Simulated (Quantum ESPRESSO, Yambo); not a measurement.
An input for Yambo 5.3.0 (WSeS (2H monolayer (Janus))):

```
optics
bss
bse
em1s
dipoles
rim_cut
rim_w
RandQpts= 3000000
RandGvec= 100 RL
CUTGeo= "slab z"
RandGvecW= 9 RL
Chimod= "HARTREE"
BSKmod= "SEX"
BSEmod= "resonant"
BSSmod= "d"
BSENGexx= 30 Ry
BSENGBlk= 6 Ry
% BSEQptR
 1 | 1 |
%
% BSEBands
 13 | 25 |
%
% BEnRange
 0 | 8 | eV
%
% BDmRange
 0.1 | 0.1 | eV
%
BEnSteps= 161
% BLongDir
 1 | 0 | 0 |
%
% BndsRnXs
 1 | 50 |
%
NGsBlkXs= 6 Ry
% LongDrXs
 1 | 1 | 0 |
%
% KfnQP_E
 1.083 | 1.0 | 1.0 |
%
WRbsWF
```

```sh
OMP_NUM_THREADS=1 mpirun -n 4 yambo -F bse2.in -J bse2 -C bse2 > bse2.log
```

The stored states that it reads are on a 9×9×1 mesh. The cell holds 3 atoms: 1 W, 1 S and 1 Se. Cell: a = 3.253 Å, b = 3.253 Å, c = 16.000 Å, α = 90.0°, β = 90.0°, γ = 120.0°. Vacuum lies along c.

Q: Estimate wall time and host memory on 4 MPI ranks of Arm Neoverse V1, shared host.

It took 6.5 min; on shared hardware allow 3.2 min to 13 min. Peak host memory was 2.2 GiB.

The kernel grows as the square of the matrix size, and full diagonalisation as its cube.

[Paths, hosts, dates, memory and timing lines, banners, echoed tables and standing remarks are left out of the program output.]

[Logs are printed without paths, hosts, clocks, repeated set-up lines and the standing remarks that a program may print on its own settings, such as how far it seeks lower states.]

[Runs of the session that timed out or met a known fault of the program may be left out.]

[Hosts, paths, dates, database ids (printed as entryN), source tags and the programs' standing remarks are cut or masked in the printed files.]

[This study's Quantum ESPRESSO runs used version 7.5.]
